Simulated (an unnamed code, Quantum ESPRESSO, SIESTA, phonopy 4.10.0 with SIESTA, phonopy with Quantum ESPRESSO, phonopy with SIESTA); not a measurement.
# SbP (Pm-3m): converging finite-displacement phonons, part 2 of 3

Wanted: convergence of finite-displacement phonons of SbP (Pm-3m).

Quantum ESPRESSO 7.5; DFT LDA, plane waves, GBRV ultrasoft pseudopotentials (first level; the others are named where they enter).

So far, highest optical zone-centre mode (no LO-TO term) (cm⁻¹): step 5 (from forces to phonons, Quantum ESPRESSO LDA (own cell)) -63.6; step 7 (force constants by phonopy, shift 0.02 Å) 177.

The structure was built from a prototype and need not be the compound's stable phase.

### Step 9. Forces on displaced atoms, shift 0.001 Å

Level of this step: DFT LDA, numerical atomic orbitals (DZ), PseudoDojo norm-conserving pseudopotentials converted to PSML (SIESTA).

The input, forces.py:

```python
import os
import numpy as np
from ase.io import read, write
from ase.units import Rydberg
from ase.calculators.siesta import Siesta
from ase.calculators.siesta.parameters import Species
from glob import glob

def calculator(label):
    return Siesta(label='siesta', directory=label, command='mpirun -n 4 siesta < PREFIX.fdf > PREFIX.out', xc='PW92', basis_set='DZ',
                  energy_shift=0.005 * Rydberg, mesh_cutoff=800 * Rydberg, spin='non-polarized', pseudo_path=os.path.abspath('pseudo'), symlink_pseudos=True,
                  species=[Species(symbol=e, basis_set='DZ', pseudopotential=e + '.psml') for e in ['Sb', 'P']],
                  fdf_arguments={'kgrid.MonkhorstPack': ['12 0 0 0.0', '0 12 0 0.0', '0 0 12 0.0'], 'SCF.DM.Tolerance': 1e-6, 'MaxSCFIterations': 200, 'SCF.MustConverge': True,
                                 'ElectronicTemperature': '0.1 eV', 'SCF.Mixer.Weight': 0.2, 'SCF.Mixer.History': 8, 'Diag.ParallelOverK': True,
                                 'Grid.CellSampling': ['0.5 0.5 0.0', '0.5 0.0 0.5', '0.0 0.5 0.5']})

forces = []
for name in sorted(glob('POSCAR-*')):
    atoms = read(name, format='vasp')
    atoms.calc = calculator(name.replace('POSCAR', 'disp'))
    forces.append(atoms.get_forces())
    print(name, 'energy', round(atoms.get_potential_energy(), 6), 'eV  largest force', round(float(abs(forces[-1]).max()), 5), 'eV/A', flush=True)
np.save('forces.npy', np.array(forces))
```

The input, POSCAR:

```
Sb P 
 1.0000000000000000
     3.3946070999999995    0.0000000000000000    0.0000000000000000
     0.0000000000000000    3.3946070999999995    0.0000000000000000
     0.0000000000000000    0.0000000000000000    3.3946070999999995
 Sb  P  
   1   1
Direct
  0.0000000000000000  0.0000000000000000  0.0000000000000000
  0.5000000000000000  0.5000000000000000  0.5000000000000000
```

The input, displace.py:

```python
import phonopy
from phonopy.interface.calculator import read_crystal_structure, write_supercells_with_displacements

cell, info = read_crystal_structure('POSCAR', interface_mode='vasp')
ph = phonopy.Phonopy(cell, supercell_matrix=[1, 1, 1], primitive_matrix='P')
ph.generate_displacements(distance=0.001)
write_supercells_with_displacements('vasp', ph.supercell, ph.supercells_with_displacements)
ph.save('phonopy_disp.yaml')
print(len(ph.supercells_with_displacements), 'displaced supercells of', len(ph.supercell), 'atoms')
```

On the command line:

```
$ python displace.py
$ python forces.py
```

The program printed:

```text
POSCAR-001 energy -2656.159031 eV  largest force 0.0029 eV/A
POSCAR-002 energy -2656.159032 eV  largest force 0.00283 eV/A
```

The largest force component is 0.0029 eV/Å; forces this small want a tight SCF.

### Step 10. Force constants by phonopy, shift 0.001 Å

The input, phonons.py:

```python
import numpy as np
import phonopy

ph = phonopy.load('phonopy_disp.yaml', produce_fc=False, is_nac=False)
f = np.load('forces.npy')
ph.forces = f - f.mean(axis=1, keepdims=True)
ph.produce_force_constants()
ph.symmetrize_force_constants()
ph.run_qpoints([[0, 0, 0]])
print('THz', np.round(ph.qpoints.frequencies[0], 3))
ph.set_irreps([0, 0, 0], degeneracy_tolerance=0.05)
ph.show_irreps()
```

On the command line:

```
$ python phonons.py
```

The program printed:

```text
THz [0.    0.    0.    5.295 5.295 5.295]

-------------------------------
  Irreducible representations
-------------------------------
q-point: [0. 0. 0.]
Point group: m-3m
Point group at q-point: m-3m

Original rotation matrices:

     1         2         3         4         5         6
 --------  --------  --------  --------  --------  --------
  1  0  0  -1  0  0   0 -1  0   0  1  0  -1  0  0   1  0  0
  0  1  0   0 -1  0   1  0  0  -1  0  0   0 -1  0   0  1  0
  0  0  1   0  0 -1   0  0  1   0  0 -1   0  0  1   0  0 -1

     7         8         9        10        11        12
 --------  --------  --------  --------  --------  --------
[...]
13        14        15        16        17        18
 --------  --------  --------  --------  --------  --------
[...]
37        38        39        40        41        42
[...]
43        44        45        46        47        48
[...]
Transformation matrix:

 1.000  0.000  0.000
 0.000  1.000  0.000
 0.000  0.000  1.000

Rotation matrices after transformation matrix:

[...]
C4        S4       C4^2       sgh       C2        sgd
[...]
C4^2       sgh       C2        sgd       C3        S6
[...]
C2        sgd       C3        S6        C4        S4
[...]
C3        S6        C2        sgd       C3        S6
[...]
C4        S4        C3        S6        C4        S4
[...]
C3        S6        C2        sgd       C3        S6
 --------  --------  --------  --------  --------  --------
[...]
C2        sgd       C3        S6        C4        S4
 --------  --------  --------  --------  --------  --------
[...]
0  0 -1   0  0  1   0  0 -1   0  0  1   0  0 -1   0  0  1
  0 -1  0   0  1  0  -1  0  0   1  0  0   0  1  0   0 -1  0

Character table:

  1 (   0.000): T1u
    ( 3,   0.0) ( 3, 180.0) ( 1,   0.0) ( 1, 180.0) ( 1, 180.0) ( 1,   0.0)
    ( 1,   0.0) ( 1, 180.0) ( 1, 180.0) ( 1,   0.0) ( 1, 180.0) ( 1,   0.0)
    ( 1, 180.0) ( 1,   0.0) ( 1, 180.0) ( 1,   0.0) ( 0,   0.0) ( 0,   0.0)
[...]
4 (   5.295): T1u
[...]
( 0,   0.0) ( 0,   0.0) ( 1, 180.0) ( 1,   0.0) ( 0,   0.0) ( 0,   0.0)
    ( 1, 180.0) ( 1,   0.0) ( 0,   0.0) ( 0,   0.0) ( 1,   0.0) ( 1, 180.0)
```

The highest optical mode goes from 64i cm⁻¹ in the first run to 177 cm⁻¹ in the same cell. The imaginary modes of the first level are gone.

### Step 11. Side by side: Quantum ESPRESSO LDA GBRV ultrasoft 40 (own cell) and SIESTA LDA DZ, shift 0.001 A

Worked out from the results:

```yaml
root_mean_square_difference: 240.2 cm⁻¹
largest_difference: 240.2 cm⁻¹
```

Optical modes, paired by symmetry label. Frequencies side by side, by row:

| q (reciprocal lattice) | mode | Quantum ESPRESSO LDA GBRV ultrasoft 40 (own cell) (cm⁻¹) | SIESTA LDA DZ, shift 0.001 A (cm⁻¹) |
| --- | --- | --- | --- |
| 0 0 0 | 1 | -63.59 | 176.6 |
| 0 0 0 | 2 | -63.59 | 176.6 |
| 0 0 0 | 3 | -63.59 | 176.6 |

The largest difference on the solved modes is 240.2 cm⁻¹, 378 % of the first level's largest frequency in size, on a mode that goes from 64i to 177 cm⁻¹.

### Step 12. Forces on displaced atoms, shift 0.005 Å

forces.py is that of step 9.

POSCAR is that of step 9.

displace.py: that of step 9 with these lines changed.

```diff
@@ -5,3 +5,3 @@
 ph = phonopy.Phonopy(cell, supercell_matrix=[1, 1, 1], primitive_matrix='P')
-ph.generate_displacements(distance=0.001)
+ph.generate_displacements(distance=0.005)
 write_supercells_with_displacements('vasp', ph.supercell, ph.supercells_with_displacements)
```

On the command line:

```
$ python displace.py
$ python forces.py
```

The program printed:

```text
POSCAR-001 energy -2656.158997 eV  largest force 0.01422 eV/A
POSCAR-002 energy -2656.158998 eV  largest force 0.01425 eV/A
```

The largest force component is 0.014 eV/Å.

### Step 13. From forces to phonons, shift 0.005 Å

phonons.py is that of step 10.

On the command line:

```
$ python phonons.py
```

The program printed:

```text
THz [0.    0.    0.    5.301 5.301 5.301]

-------------------------------
  Irreducible representations
-------------------------------
q-point: [0. 0. 0.]
Point group: m-3m
Point group at q-point: m-3m

Original rotation matrices:

     1         2         3         4         5         6
 --------  --------  --------  --------  --------  --------
  1  0  0  -1  0  0   0 -1  0   0  1  0  -1  0  0   1  0  0
  0  1  0   0 -1  0   1  0  0  -1  0  0   0 -1  0   0  1  0
  0  0  1   0  0 -1   0  0  1   0  0 -1   0  0  1   0  0 -1

     7         8         9        10        11        12
 --------  --------  --------  --------  --------  --------
[...]
13        14        15        16        17        18
 --------  --------  --------  --------  --------  --------
[...]
37        38        39        40        41        42
[...]
43        44        45        46        47        48
[...]
Transformation matrix:

 1.000  0.000  0.000
 0.000  1.000  0.000
 0.000  0.000  1.000

Rotation matrices after transformation matrix:

[...]
C4        S4       C4^2       sgh       C2        sgd
[...]
C4^2       sgh       C2        sgd       C3        S6
[...]
C2        sgd       C3        S6        C4        S4
[...]
C3        S6        C2        sgd       C3        S6
[...]
C4        S4        C3        S6        C4        S4
[...]
C3        S6        C2        sgd       C3        S6
 --------  --------  --------  --------  --------  --------
[...]
C2        sgd       C3        S6        C4        S4
 --------  --------  --------  --------  --------  --------
[...]
0  0 -1   0  0  1   0  0 -1   0  0  1   0  0 -1   0  0  1
  0 -1  0   0  1  0  -1  0  0   1  0  0   0  1  0   0 -1  0

Character table:

  1 (  -0.000): T1u
    ( 3,   0.0) ( 3, 180.0) ( 1,   0.0) ( 1, 180.0) ( 1, 180.0) ( 1,   0.0)
    ( 1,   0.0) ( 1, 180.0) ( 1, 180.0) ( 1,   0.0) ( 1, 180.0) ( 1,   0.0)
    ( 1, 180.0) ( 1,   0.0) ( 1, 180.0) ( 1,   0.0) ( 0,   0.0) ( 0,   0.0)
[...]
4 (   5.301): T1u
[...]
( 0,   0.0) ( 0,   0.0) ( 1, 180.0) ( 1,   0.0) ( 0,   0.0) ( 0,   0.0)
    ( 1, 180.0) ( 1,   0.0) ( 0,   0.0) ( 0,   0.0) ( 1,   0.0) ( 1, 180.0)
```

The highest optical mode goes from 64i cm⁻¹ in the first run to 177 cm⁻¹ in the same cell. The imaginary modes of the first level are gone.

### Step 14. Side by side: Quantum ESPRESSO LDA GBRV ultrasoft 40 (own cell) and SIESTA LDA DZ, shift 0.005 A

Numbers from this step:

| Item | Value |
| --- | --- |
| root-mean-square difference | 240.4 cm⁻¹ |
| largest difference | 240.4 cm⁻¹ |

Optical modes, paired by symmetry label. Frequencies side by side, by row:

| q (reciprocal lattice) | mode | Quantum ESPRESSO LDA GBRV ultrasoft 40 (own cell) (cm⁻¹) | SIESTA LDA DZ, shift 0.005 A (cm⁻¹) |
| --- | --- | --- | --- |
| 0 0 0 | 1 | -63.59 | 176.8 |
| 0 0 0 | 2 | -63.59 | 176.8 |
| 0 0 0 | 3 | -63.59 | 176.8 |

The largest difference on the solved modes is 240.4 cm⁻¹, 378 % of the first level's largest frequency in size, on a mode that goes from 64i to 177 cm⁻¹.

### Step 15. Displaced cells, shift 0.05 Å

forces.py is that of step 12.

POSCAR is that of step 12.

displace.py: that of step 12 with these lines changed.

```diff
@@ -5,3 +5,3 @@
 ph = phonopy.Phonopy(cell, supercell_matrix=[1, 1, 1], primitive_matrix='P')
-ph.generate_displacements(distance=0.005)
+ph.generate_displacements(distance=0.05)
 write_supercells_with_displacements('vasp', ph.supercell, ph.supercells_with_displacements)
```

On the command line:

```
$ python displace.py
$ python forces.py
```

The program printed:

```text
POSCAR-001 energy -2656.155512 eV  largest force 0.14276 eV/A
POSCAR-002 energy -2656.155513 eV  largest force 0.14266 eV/A
```

The largest force component is 0.14 eV/Å.

### Step 16. From forces to phonons, shift 0.05 Å

phonons.py is that of step 13.

On the command line:

```
$ python phonons.py
```

The program printed:

```text
THz [0.    0.    0.    5.314 5.314 5.314]

-------------------------------
  Irreducible representations
-------------------------------
q-point: [0. 0. 0.]
Point group: m-3m
Point group at q-point: m-3m

Original rotation matrices:

     1         2         3         4         5         6
 --------  --------  --------  --------  --------  --------
  1  0  0  -1  0  0   0 -1  0   0  1  0  -1  0  0   1  0  0
  0  1  0   0 -1  0   1  0  0  -1  0  0   0 -1  0   0  1  0
  0  0  1   0  0 -1   0  0  1   0  0 -1   0  0  1   0  0 -1

     7         8         9        10        11        12
 --------  --------  --------  --------  --------  --------
[...]
13        14        15        16        17        18
 --------  --------  --------  --------  --------  --------
[...]
37        38        39        40        41        42
[...]
43        44        45        46        47        48
[...]
Transformation matrix:

 1.000  0.000  0.000
 0.000  1.000  0.000
 0.000  0.000  1.000

Rotation matrices after transformation matrix:

[...]
C4        S4       C4^2       sgh       C2        sgd
[...]
C4^2       sgh       C2        sgd       C3        S6
[...]
C2        sgd       C3        S6        C4        S4
[...]
C3        S6        C2        sgd       C3        S6
[...]
C4        S4        C3        S6        C4        S4
[...]
C3        S6        C2        sgd       C3        S6
 --------  --------  --------  --------  --------  --------
[...]
C2        sgd       C3        S6        C4        S4
 --------  --------  --------  --------  --------  --------
[...]
0  0 -1   0  0  1   0  0 -1   0  0  1   0  0 -1   0  0  1
  0 -1  0   0  1  0  -1  0  0   1  0  0   0  1  0   0 -1  0

Character table:

  1 (  -0.000): T1u
    ( 3,   0.0) ( 3, 180.0) ( 1,   0.0) ( 1, 180.0) ( 1, 180.0) ( 1,   0.0)
    ( 1,   0.0) ( 1, 180.0) ( 1, 180.0) ( 1,   0.0) ( 1, 180.0) ( 1,   0.0)
    ( 1, 180.0) ( 1,   0.0) ( 1, 180.0) ( 1,   0.0) ( 0,   0.0) ( 0,   0.0)
[...]
4 (   5.314): T1u
[...]
( 0,   0.0) ( 0,   0.0) ( 1, 180.0) ( 1,   0.0) ( 0,   0.0) ( 0,   0.0)
    ( 1, 180.0) ( 1,   0.0) ( 0,   0.0) ( 0,   0.0) ( 1,   0.0) ( 1, 180.0)
```

The highest optical mode goes from 64i cm⁻¹ in the first run to 177 cm⁻¹ in the same cell. The imaginary modes of the first level are gone.

### Step 17. Side by side: Quantum ESPRESSO LDA GBRV ultrasoft 40 (own cell) and SIESTA LDA DZ, shift 0.05 A

Numbers from this step:

```
root-mean-square difference : 240.8 cm⁻¹
largest difference          : 240.8 cm⁻¹
```

Optical modes, paired by symmetry label. Frequencies side by side, by row:

| q (reciprocal lattice) | mode | Quantum ESPRESSO LDA GBRV ultrasoft 40 (own cell) (cm⁻¹) | SIESTA LDA DZ, shift 0.05 A (cm⁻¹) |
| --- | --- | --- | --- |
| 0 0 0 | 1 | -63.59 | 177.2 |
| 0 0 0 | 2 | -63.59 | 177.2 |
| 0 0 0 | 3 | -63.59 | 177.2 |

The largest difference on the solved modes is 240.8 cm⁻¹, 379 % of the first level's largest frequency in size, on a mode that goes from 64i to 177 cm⁻¹.

### Step 18. Displaced cells, shift 0.1 Å

forces.py is that of step 15.

POSCAR is that of step 15.

displace.py: that of step 15 with these lines changed.

```diff
@@ -5,3 +5,3 @@
 ph = phonopy.Phonopy(cell, supercell_matrix=[1, 1, 1], primitive_matrix='P')
-ph.generate_displacements(distance=0.05)
+ph.generate_displacements(distance=0.1)
 write_supercells_with_displacements('vasp', ph.supercell, ph.supercells_with_displacements)
```

On the command line:

```
$ python displace.py
$ python forces.py
```

The program printed:

```text
POSCAR-001 energy -2656.144735 eV  largest force 0.28841 eV/A
POSCAR-002 energy -2656.144737 eV  largest force 0.28824 eV/A
```

The largest force component is 0.29 eV/Å.

### Step 19. From forces to phonons, shift 0.1 Å

phonons.py is that of step 16.

On the command line:

```
$ python phonons.py
```

The program printed:

```text
THz [0.    0.    0.    5.341 5.341 5.341]

-------------------------------
  Irreducible representations
-------------------------------
q-point: [0. 0. 0.]
Point group: m-3m
Point group at q-point: m-3m

Original rotation matrices:

     1         2         3         4         5         6
 --------  --------  --------  --------  --------  --------
  1  0  0  -1  0  0   0 -1  0   0  1  0  -1  0  0   1  0  0
  0  1  0   0 -1  0   1  0  0  -1  0  0   0 -1  0   0  1  0
  0  0  1   0  0 -1   0  0  1   0  0 -1   0  0  1   0  0 -1

     7         8         9        10        11        12
 --------  --------  --------  --------  --------  --------
[...]
13        14        15        16        17        18
 --------  --------  --------  --------  --------  --------
[...]
37        38        39        40        41        42
[...]
43        44        45        46        47        48
[...]
Transformation matrix:

 1.000  0.000  0.000
 0.000  1.000  0.000
 0.000  0.000  1.000

Rotation matrices after transformation matrix:

[...]
C4        S4       C4^2       sgh       C2        sgd
[...]
C4^2       sgh       C2        sgd       C3        S6
[...]
C2        sgd       C3        S6        C4        S4
[...]
C3        S6        C2        sgd       C3        S6
[...]
C4        S4        C3        S6        C4        S4
[...]
C3        S6        C2        sgd       C3        S6
 --------  --------  --------  --------  --------  --------
[...]
C2        sgd       C3        S6        C4        S4
 --------  --------  --------  --------  --------  --------
[...]
0  0 -1   0  0  1   0  0 -1   0  0  1   0  0 -1   0  0  1
  0 -1  0   0  1  0  -1  0  0   1  0  0   0  1  0   0 -1  0

Character table:

  1 (   0.000): T1u
    ( 3,   0.0) ( 3, 180.0) ( 1,   0.0) ( 1, 180.0) ( 1, 180.0) ( 1,   0.0)
    ( 1,   0.0) ( 1, 180.0) ( 1, 180.0) ( 1,   0.0) ( 1, 180.0) ( 1,   0.0)
    ( 1, 180.0) ( 1,   0.0) ( 1, 180.0) ( 1,   0.0) ( 0,   0.0) ( 0,   0.0)
[...]
4 (   5.341): T1u
[...]
( 0,   0.0) ( 0,   0.0) ( 1, 180.0) ( 1,   0.0) ( 0,   0.0) ( 0,   0.0)
    ( 1, 180.0) ( 1,   0.0) ( 0,   0.0) ( 0,   0.0) ( 1,   0.0) ( 1, 180.0)
```

The highest optical mode goes from 64i cm⁻¹ in the first run to 178 cm⁻¹ in the same cell. The imaginary modes of the first level are gone.

### Step 20. The two compared: Quantum ESPRESSO LDA GBRV ultrasoft 40 (own cell) and SIESTA LDA DZ, shift 0.1 A

Worked out from the results:

- root-mean-square difference: 241.8 cm⁻¹
- largest difference: 241.8 cm⁻¹

Optical modes, paired by symmetry label. Frequencies side by side, by row:

| q (reciprocal lattice) | mode | Quantum ESPRESSO LDA GBRV ultrasoft 40 (own cell) (cm⁻¹) | SIESTA LDA DZ, shift 0.1 A (cm⁻¹) |
| --- | --- | --- | --- |
| 0 0 0 | 1 | -63.59 | 178.2 |
| 0 0 0 | 2 | -63.59 | 178.2 |
| 0 0 0 | 3 | -63.59 | 178.2 |

The largest difference on the solved modes is 241.8 cm⁻¹, 380 % of the first level's largest frequency in size, on a mode that goes from 64i to 178 cm⁻¹.

[end of part 2 of 3]

[Host names and launcher messages were left out of these logs when they were recorded.]

[Logs are printed without paths, hosts, clocks, repeated set-up lines and the standing remarks that a program may print on its own settings, such as how far it seeks lower states.]

[Hosts, paths, dates, database ids (printed as entryN), source tags and the programs' standing remarks are cut or masked in the printed files.]
